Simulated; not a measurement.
# (AlP)1(GaAs)3 [001] superlattice, started as zinc blende: from the cell to its phonons

How does (AlP)1(GaAs)3 [001] superlattice, started as zinc blende vibrate, and is this structure a minimum?

Calculated with an electronic-structure code; DFT LDA, scalar-relativistic, plane waves, PAW.

The structure was built from a prototype and need not be the compound's stable phase.

### 1. The starting structure

The structure is orthorhombic, space group Pmm2 (No. 25). Conventional cell: a = 3.962 Å, b = 3.962 Å, c = 11.205 Å, α = 90.00°, β = 90.00°, γ = 90.00°. Nearest to Al lie 2 As at 2.43 Å and 2 P at 2.43 Å. Nearest to As lie 4 Ga at 2.43 Å. Nearest to As lie 2 Al at 2.43 Å and 2 Ga at 2.43 Å. Nearest to Ga lie 2 P at 2.43 Å and 2 As at 2.43 Å. Nearest to Ga lie 4 As at 2.43 Å. Farther neighbours are not listed.

### 2. Rough relaxation

The start is far from rest, so a relaxation with loose tolerances brings it close first.

File input.yaml:

```yaml
crystal:
  lattice:
    - [2.80125, 2.80125, 0.0]
    - [-2.80125, 2.80125, 0.0]
    - [0.0, 0.0, 11.205]
  atoms:
    - { symbol: Al, position: [0.0, 0.0, 0.0] }
    - { symbol: As, position: [0.0, 0.5, 0.375] }
    - { symbol: As, position: [0.5, 1.0, 0.625] }
    - { symbol: As, position: [0.0, 0.5, 0.875] }
    - { symbol: Ga, position: [0.5, 0.5, 0.25] }
    - { symbol: Ga, position: [0.0, 0.0, 0.5] }
    - { symbol: Ga, position: [0.5, 0.5, 0.75] }
    - { symbol: P, position: [0.5, 1.0, 0.125] }
kpoints:
  mp_grid: { grid: [6, 6, 2] }
hamiltonian:
  xc: lda
scf:
  occupations: { method: gaussian, width: 0.1 }
output:
  forces: true
  stress: true
  eigenvalues: true
relax:
  adjacent_minimum: "off"
  f_tol: 0.05
  max_steps: 80
  cell: { stress_tol: 0.5 }
```

Started as:

```bash
dft run input.yaml --threads 8 --pin off --max-ram 14336MiB --backend cpu --events-out ev --progress --plain --runs-dir out
```

Numbers of over 12 decimals in the logs are rounded to 6 here.

Log:

```text
The last accepted step is kept in <dir> (removed where the run ends without a failure and the disk answers)
Engine: dft, x86_64-unknown-linux-gnu
Pseudopotentials: kind: paw
Pseudopotential: Al, paw, valence charge 3, recommended cutoff 420 eV (normal), Al.paw
Pseudopotential: As, paw, valence charge 15, recommended cutoff 420 eV (normal), As.paw
[...]
- [-2.783138, 2.783138, 0]
    - [0, 0, 11.085124]
  atoms:
    - { symbol: Al, position: [0, 0, 0.00640638] }
    - { symbol: As, position: [0, 0.5, 0.371133] }
    - { symbol: As, position: [0.500000, 1.0, 0.624734] }
    - { symbol: As, position: [0, 0.5, 0.878786] }
    - { symbol: Ga, position: [0.500000, 0.5, 0.244073] }
    - { symbol: Ga, position: [0, 0, 0.497900] }
    - { symbol: Ga, position: [0.500000, 0.5, 0.751686] }
    - { symbol: P, position: [0.500000, 1.0, 0.125280] }
[key lines of the parts left out:]
SCF converged after 4 iterations
Free energy (F): -26683.808548 eV
Fermi energy:    8.046439 eV
P = ⅓ Tr σ = -0.0181 GPa (-0.181 kbar)
```

It took 13 s on 8 threads of Intel Xeon Platinum 8488C (Sapphire Rapids), shared host; peak memory 0.88 GiB; 91 s of CPU time.

Relaxation path:

```
step  energy less that of the first step (eV)  largest force component (eV/Å)  pressure (GPa)  volume (Å³)
   1                                   0.0000                          0.6916           -1.71       175.85
   2                                  -0.0687                          0.0667           -0.34       172.43
   3                                  -0.0703                          0.0069           -0.02       171.71
  4*                                  -0.0695                          0.0070           -0.02       171.71
```

Relaxation steps marked * repeat the geometry before them on a plane-wave basis chosen anew for their cell, so energy and pressure can jump there.

Forces are held to the 4 operations that the run works with; a distortion that breaks them can't arise in this run.

```
conventional cell, symmetrised  before   after  change
                         a (Å)   3.962   3.936  -0.7 %
                         b (Å)   3.962   3.936  -0.6 %
                         c (Å)  11.205  11.085  -1.1 %
              volume (Å³/atom)   21.98   21.46  -2.4 %
```

The atoms that moved most (Å, as changes of fractional coordinates times the final cell):

```
atom     dx     dy      dz  length
 Al1  0.000  0.000   0.071   0.071
 Ga5  0.000  0.000  -0.066   0.066
 As2  0.000  0.000  -0.043   0.043
 As4  0.000  0.000   0.042   0.042
 Ga6  0.000  0.000  -0.023   0.023
 Ga7  0.000  0.000   0.019   0.019
```

This step gave:

```
pressure           : -0.01807 GPa
gap on the k-mesh  : 1.001 eV
volume per atom    : 21.46 Å³
direct gap on mesh : 1.001 eV
```

In this step the volume went from 21.98 to 21.46 Å³/atom.

### 3. Bringing the structure to rest

The cell and atoms are relaxed, since residual forces and stress would shift the frequencies.

File input.yaml:

```yaml
crystal:
  lattice:
    - [2.7828677184, 2.7828677184, 0.0]
    - [-2.7831376939, 2.7831376939, 0.0]
    - [0.0, 0.0, 11.0851242766]
  atoms:
    - { symbol: Al, position: [0.0, 0.0, 0.0064063778] }
    - { symbol: As, position: [0.0, 0.5, 0.3711334727] }
    - { symbol: As, position: [0.5, 1.0, 0.6247340804] }
    - { symbol: As, position: [0.0, 0.5, 0.8787864621] }
    - { symbol: Ga, position: [0.5, 0.5, 0.2440730986] }
    - { symbol: Ga, position: [0.0, 0.0, 0.4979002761] }
    - { symbol: Ga, position: [0.5, 0.5, 0.7516857878] }
    - { symbol: P, position: [0.5, 1.0, 0.1252804446] }
kpoints:
  mp_grid: { grid: [6, 6, 2] }
hamiltonian:
  xc: lda
scf:
  occupations: { method: gaussian, width: 0.02 }
output:
  forces: true
  stress: true
  eigenvalues: true
  write_density: true
  write_potential: true
  elf: true
  volumetric_format: npy
relax:
  adjacent_minimum: "off"
  f_tol: 0.005
  max_steps: 80
  cell: { stress_tol: 0.05 }
```

Log:

```text
[...]
Crystal: 8 atoms, lattice volume = 171.711 Å³
Basis set: ecut = 420 eV, 3413 PW (Γ)
Bands: 56, of which v1, the nominal top of the filled ones, is band 46 counted from 1 (45 counted from 0)
Symmetry: 4 space group operations
[...]
k-points: 32 of 72
[...]
SCF iter   1: F=—  HF=-26683.826048 eV  |F-HF|=—  |Δ(HF+E_count)|=         —  Δρ=5.03e-3  dr2=4.47e-2  ethr=1.77e-3  ⟨swp⟩=7.1  Hψ=7259  notcnv=0  defer=1
[...]
SCF iter   8: F=-26683.808548 eV  HF=-26683.808548 eV  |F-HF|=8.92e-9  |Δ(HF+E_count)|=   2.18e-8  Δρ=2.74e-6  dr2=1.42e-8  ethr=1.09e-10  ⟨swp⟩=15.3  Hψ=14023  notcnv=0
SCF 1 converged in 8 iterations: F = -26683.808548 eV  dr2 = 1.42e-8
[...]
relax step   1: F+E_penalty+E_count = -26683.80854834 eV  Δ(F+E_penalty+E_count) = +0.000e0 eV  max|allowed force component| = 6.973e-3 eV/Å  Δτ_max = 0.0000 Å  P = -0.018 GPa  Ω = 171.711 Å³  (8 SCF iters, dr2 threshold 1.00e-7 eV, accepted)
Crystal: 8 atoms, lattice volume = 171.677 Å³
[...]
SCF iter   5: F=-26683.808568 eV  HF=-26683.808568 eV  |F-HF|=5.82e-10  |Δ(HF+E_count)|=   1.12e-9  Δρ=6.43e-7  dr2=7.03e-10  ethr=3.30e-12  ⟨swp⟩=8.6  Hψ=11131  notcnv=0
SCF 2 converged in 5 iterations: F = -26683.808568 eV  dr2 = 7.03e-10
relax step   2: F+E_penalty+E_count = -26683.80856803 eV  Δ(F+E_penalty+E_count) = -1.969e-5 eV  max|allowed force component| = 2.220e-3 eV/Å  Δτ_max = 0.0010 Å  P = -0.002 GPa  Ω = 171.677 Å³  energy of the carried Pulay correction = +7.517e-6 eV  (5 SCF iters, dr2 threshold 3.04e-9 eV, accepted)
[...]
SCF iter   4: F=-26683.808561 eV  HF=-26683.808561 eV  |F-HF|=2.91e-11  |Δ(HF+E_count)|=  8.73e-11  Δρ=2.07e-7  dr2=6.30e-11  ethr=1.00e-12  ⟨swp⟩=6.3  Hψ=9987  notcnv=0
SCF 3 converged in 4 iterations: F = -26683.808561 eV  dr2 = 6.30e-11
relax step   3: F+E_penalty+E_count = -26683.80856080 eV  Δ(F+E_penalty+E_count) = +7.227e-6 eV  max|allowed force component| = 2.216e-3 eV/Å  Δτ_max = 0.0000 Å  P = -0.002 GPa  Ω = 171.677 Å³  stress off target by 3.23e-3 GPa  SCF on the basis re-selected at this cell (its energy is not comparable with the rows above)  (4 SCF iters)
[...]
SCF converged after 4 iterations
Free energy (F): -26683.808561 eV
[...]
Internal energy: -26683.808561 eV  (E = F + TS)
E sigma→0 (E₀):  -26683.808561 eV
Fermi energy:    8.048181 eV
[...]
--- Forces (eV/Å), atoms counted from 1 ---
  atom   1  Al     0.00000000     0.00000000    -0.00169380
  atom   2  As    -0.00000000    -0.00000000     0.00078244
  atom   3  As    -0.00000000    -0.00000000     0.00130548
  atom   4  As    -0.00000000    -0.00000000     0.00059946
  atom   5  Ga     0.00000000     0.00000000    -0.00216188
  atom   6  Ga    -0.00000000    -0.00000000     0.00001745
  atom   7  Ga     0.00000000     0.00000000    -0.00105608
  atom   8  P     -0.00000000    -0.00000000     0.00221708
  max |Σ_I F_I| component: 1.02e-5 eV/Å
--- Stress (GPa, compression-positive) ---
       -0.001604       0.000473      -0.000000
        0.000473      -0.001604       0.000000
       -0.000000       0.000000      -0.003234
  P = ⅓ Tr σ = -0.0021 GPa (-0.021 kbar)
--- Band table (eV; the first three rows and the last of 32) ---
  k-point 0: bands = [... 42 lower, 5.9962, 7.4909, 7.5426, 7.5470, 8.5494, 8.8305, 9.2051, 9.5251, ... 6 higher]
  k-point 1: bands = [... 42 lower, 6.7123, 6.7143, 7.0581, 7.0609, 8.8128, 8.9747, 9.7544, 9.8259, ... 6 higher]
  k-point 2: bands = [... 42 lower, 5.9226, 6.1207, 6.8462, 7.4397, 9.1476, 9.7530, 10.0266, 10.3814, ... 6 higher]
  k-point 31: bands = [... 42 lower, 4.4255, 4.4307, 4.4969, 4.5511, 9.6672, 9.9213, 10.0841, 10.1808, ... 6 higher]
--- Relaxed structure (2 steps of the walk, 2 accepted, 1 SCFs on fresh bases) ---
[...]
cell:  # Å, volume = 171.6765 Å³
    - [2.782834, 2.782834, 0]
    - [-2.782349, 2.782349, 0.0]
    - [0, 0, 11.086184]
  atoms:
    - { symbol: Al, position: [0, 0, 0.006414] }
    - { symbol: As, position: [0, 0.500000, 0.371116] }
    - { symbol: As, position: [0.500000, 1.000000, 0.624664] }
    - { symbol: As, position: [0, 0.500000, 0.878779] }
    - { symbol: Ga, position: [0.5, 0.5, 0.244164] }
    - { symbol: Ga, position: [0, 0, 0.497845] }
    - { symbol: Ga, position: [0.5, 0.5, 0.751680] }
    - { symbol: P, position: [0.500000, 1.000000, 0.125338] }
```

The job ended after 9.5 s (8 threads; peak memory 0.85 GiB; 69 s of CPU time).

Little changed from the start: no atom moved by 0.005 Å and no cell edge by 0.1 %.

Numbers from this step:

```yaml
pressure: -0.002147 GPa
gap_on_the_k_mesh: 1.002 eV
direct_gap_on_mesh: 1.002 eV
```

Electrostatic potential energy in the ac plane at fractional y = 0.000, with atoms of Al and As and Ga and P within 0.2 Å of it. With pseudopotentials it is smooth inside the atoms' cores, unlike the true potential.

Values in eV, 24 rows by 14 columns, each cell a mean:
```
 -4  -8  -9  -1   6   9  10  11  10   8   4  -4 -10  -7
 -5  -4   1   6   9  10  11  11  11  10   8   5  -1  -4
  7   8   9  10  11  11  11  11  11  11  10   9   8   8
 11  11  11  11  11  11  11  11  11  11  11  11  11  11
 12  12  12  12  11  11  11  11  11  11  12  12  12  12
 12  12  12  11  11  10  10  10  10  11  11  11  12  12
 12  12  11  10   8   5   2   0   2   6   9  10  11  12
 11  11  10   7  -1  -8  -4  -2  -5  -7   1   8  10  11
 10  10   8   2  -8   0  11  12  10  -5  -6   5   9  10
  2   3   5   3  -7  -4   7   9   6  -7  -4   4   5   3
-14 -13  -7   1   1  -4  -7  -7  -6  -2   2  -1  -9 -13
-14 -15 -15  -5   5   7   7   6   7   7   3  -9 -16 -15
-15 -16 -13  -3   6   9  10  11  10   9   4  -7 -15 -15
-10  -8  -1   5   9  10  11  11  11  10   8   4  -4  -9
  6   7   8  10  11  11  11  11  11  11  10   9   8   7
 11  11  11  11  11  11  11  11  11  11  11  11  11  11
 12  12  12  12  12  11  11  11  11  11  12  12  12  12
 12  12  12  11  11  11  10  10  10  11  11  12  12  12
 12  12  11  10   9   6   3   2   4   7   9  11  11  12
 11  11  10   7   1 -14 -25 -28 -23  -9   3   8  10  11
  9   9   8   4 -10 -33 -34 -34 -34 -28  -4   6   9   9
 -1   0   3   3  -6 -28 -33 -34 -33 -22  -2   4   3   0
 -8  -9  -7   0   3  -3 -11 -14  -9   0   3  -2  -9  -9
  4  -2 -10  -4   4   7   8   7   8   7   3  -7  -9   0
```
Columns run along a (3.9 Å; values clipped at the 3rd and 97th percentile), rows up along c (11.1 Å). Atoms in or near the plane, at fractional coordinates: Al at (0.00, 0.01), As at (0.50, 0.62), Ga at (0.00, 0.50), P at (0.50, 0.13).

ELF in the ac plane at fractional y = 0.000, with atoms of Al and As and Ga and P within 0.2 Å of it. It is the smooth field of the valence electrons, not physical close to the nuclei.

Ten even steps from '0' (0.01) to '9' (0.93), each cell a mean:
```
00123332333200
33221000001223
32210000000123
11000000000001
00000000000000
00001233321000
00134666654200
01356654566421
23566422256642
23577532367753
12357766677521
10135666664210
00222222232210
22221100012222
22210000001122
11000000000001
00000000000000
00001234321000
00135677764200
01367755677531
24788400168863
36999831499985
03899988999962
10378877788610
```
Columns run along a (3.9 Å), rows up along c (11.1 Å). Atoms in or near the plane, at fractional coordinates: Al at (0.00, 0.01), As at (0.50, 0.62), Ga at (0.00, 0.50), P at (0.50, 0.13).

Valence density in the ac plane at fractional y = 0.000, with atoms of Al and As and Ga and P within 0.2 Å of it. It is the smooth field of the valence electrons, not physical close to the nuclei.

Ten steps, logarithmic in the rise over the least value, from '0' (0 e/Å³) to '9' (33 e/Å³), each cell a mean:
```
00000000000000
00000000000000
00000000000000
00000000000000
00000000000000
00000000000000
00000111110000
00011355421000
00013689852100
11112578742111
53212233322224
98421111111258
87310000001247
32100000000112
00000000000000
00000000000000
00000000000000
00000000000000
00000111110000
00011222211000
00112210122100
01112211222110
00112222221110
00011111111100
```
Columns run along a (3.9 Å), rows up along c (11.1 Å). Atoms in or near the plane, at fractional coordinates: Al at (0.00, 0.01), As at (0.50, 0.62), Ga at (0.00, 0.50), P at (0.50, 0.13).

In this step the volume went from 21.46 to 21.46 Å³/atom.

### 4. Relaxing to small forces for the phonons

Phonons need a cell at rest on their own settings, so the relaxation is repeated with tight tolerances on forces and stress, using the mesh and the filling of the phonon run that follows.

File input.yaml:

```yaml
crystal:
  lattice:
    - [2.7828339617, 2.7828339617, 0.0]
    - [-2.7823485076, 2.7823485076, 0.0]
    - [0.0, 0.0, 11.0861842036]
  atoms:
    - { symbol: Al, position: [0.0, 0.0, 0.0064139989] }
    - { symbol: As, position: [0.0, 0.5, 0.3711157071] }
    - { symbol: As, position: [0.5, 1.0, 0.6246642327] }
    - { symbol: As, position: [0.0, 0.5, 0.8787788771] }
    - { symbol: Ga, position: [0.5, 0.5, 0.2441642194] }
    - { symbol: Ga, position: [0.0, 0.0, 0.4978450172] }
    - { symbol: Ga, position: [0.5, 0.5, 0.7516798659] }
    - { symbol: P, position: [0.5, 1.0, 0.1253380818] }
kpoints:
  mp_grid: { grid: [8, 8, 2] }
hamiltonian:
  xc: lda
scf:
  occupations: { method: fixed }
output:
  forces: true
  stress: true
  eigenvalues: true
relax:
  adjacent_minimum: "off"
  f_tol: 0.001
  max_steps: 60
  cell: { stress_tol: 0.01 }
```

Log:

```text
[...]
Crystal: 8 atoms, lattice volume = 171.677 Å³
Basis set: ecut = 420 eV, 3413 PW (Γ)
Bands: 56, of which v1, the nominal top of the filled ones, is band 46 counted from 1 (45 counted from 0)
Symmetry: 4 space group operations
[...]
k-points: 50 of 128
[...]
atoms:
    - { symbol: Al, position: [0, 0, 0.00640554] }
    - { symbol: As, position: [-1.7000341390183627e-19, 0.5, 0.371126] }
    - { symbol: As, position: [0.500000, 1.0, 0.624680] }
    - { symbol: As, position: [-4.025354149506346e-19, 0.5, 0.878755] }
    - { symbol: Ga, position: [0.500000, 0.5, 0.244148] }
    - { symbol: Ga, position: [0, 0, 0.497846] }
    - { symbol: Ga, position: [0.500000, 0.5, 0.751675] }
    - { symbol: P, position: [0.500000, 1.0, 0.125363] }
[key lines of the parts left out:]
SCF converged after 7 iterations
Free energy (F): -26683.832892 eV
Fermi energy:    7.548142 eV
P = ⅓ Tr σ = -0.0001 GPa (-0.001 kbar)
```

The job ended after 17 s (8 threads; peak memory 0.96 GiB).

The steps of the relaxation:

```
step  energy less that of the first step (eV)  largest force component (eV/Å)  pressure (GPa)  volume (Å³)
   1                                   0.0000                          0.0051            0.00       171.68
   2                                  -0.0001                          0.0034            0.00       171.68
   3                                  -0.0001                          0.0009            0.00       171.68
  4*                                  -0.0001                          0.0009            0.00       171.68
```

Relaxation steps marked * repeat the geometry before them on a plane-wave basis chosen anew for their cell, so energy and pressure can jump there.

The run keeps the 4 symmetry operations that it works with, so distortions that break them were not tested.

```
conventional cell, symmetrised  before   after  change
                         a (Å)   3.935   3.932  -0.1 %
                         b (Å)   3.936   3.932  -0.1 %
                         c (Å)  11.086  11.105  +0.2 %
              volume (Å³/atom)   21.46   21.46  +0.0 %
```

This step gave:

| Property | Result |
| --- | --- |
| pressure | -6.65e-5 GPa |

The largest force component left is 0.90 meV/Å and the pressure is 0.000 GPa, within the tolerances set. The cell now holds 21.46 Å³/atom.

(Continued in part 2 of 3.)

[Logs are printed without paths, hosts, clocks, repeated set-up lines and the standing remarks that a program may print on its own settings, such as how far it seeks lower states.]

[Hosts, paths, dates, database ids (printed as entryN), source tags and the programs' standing remarks are cut or masked in the printed files.]
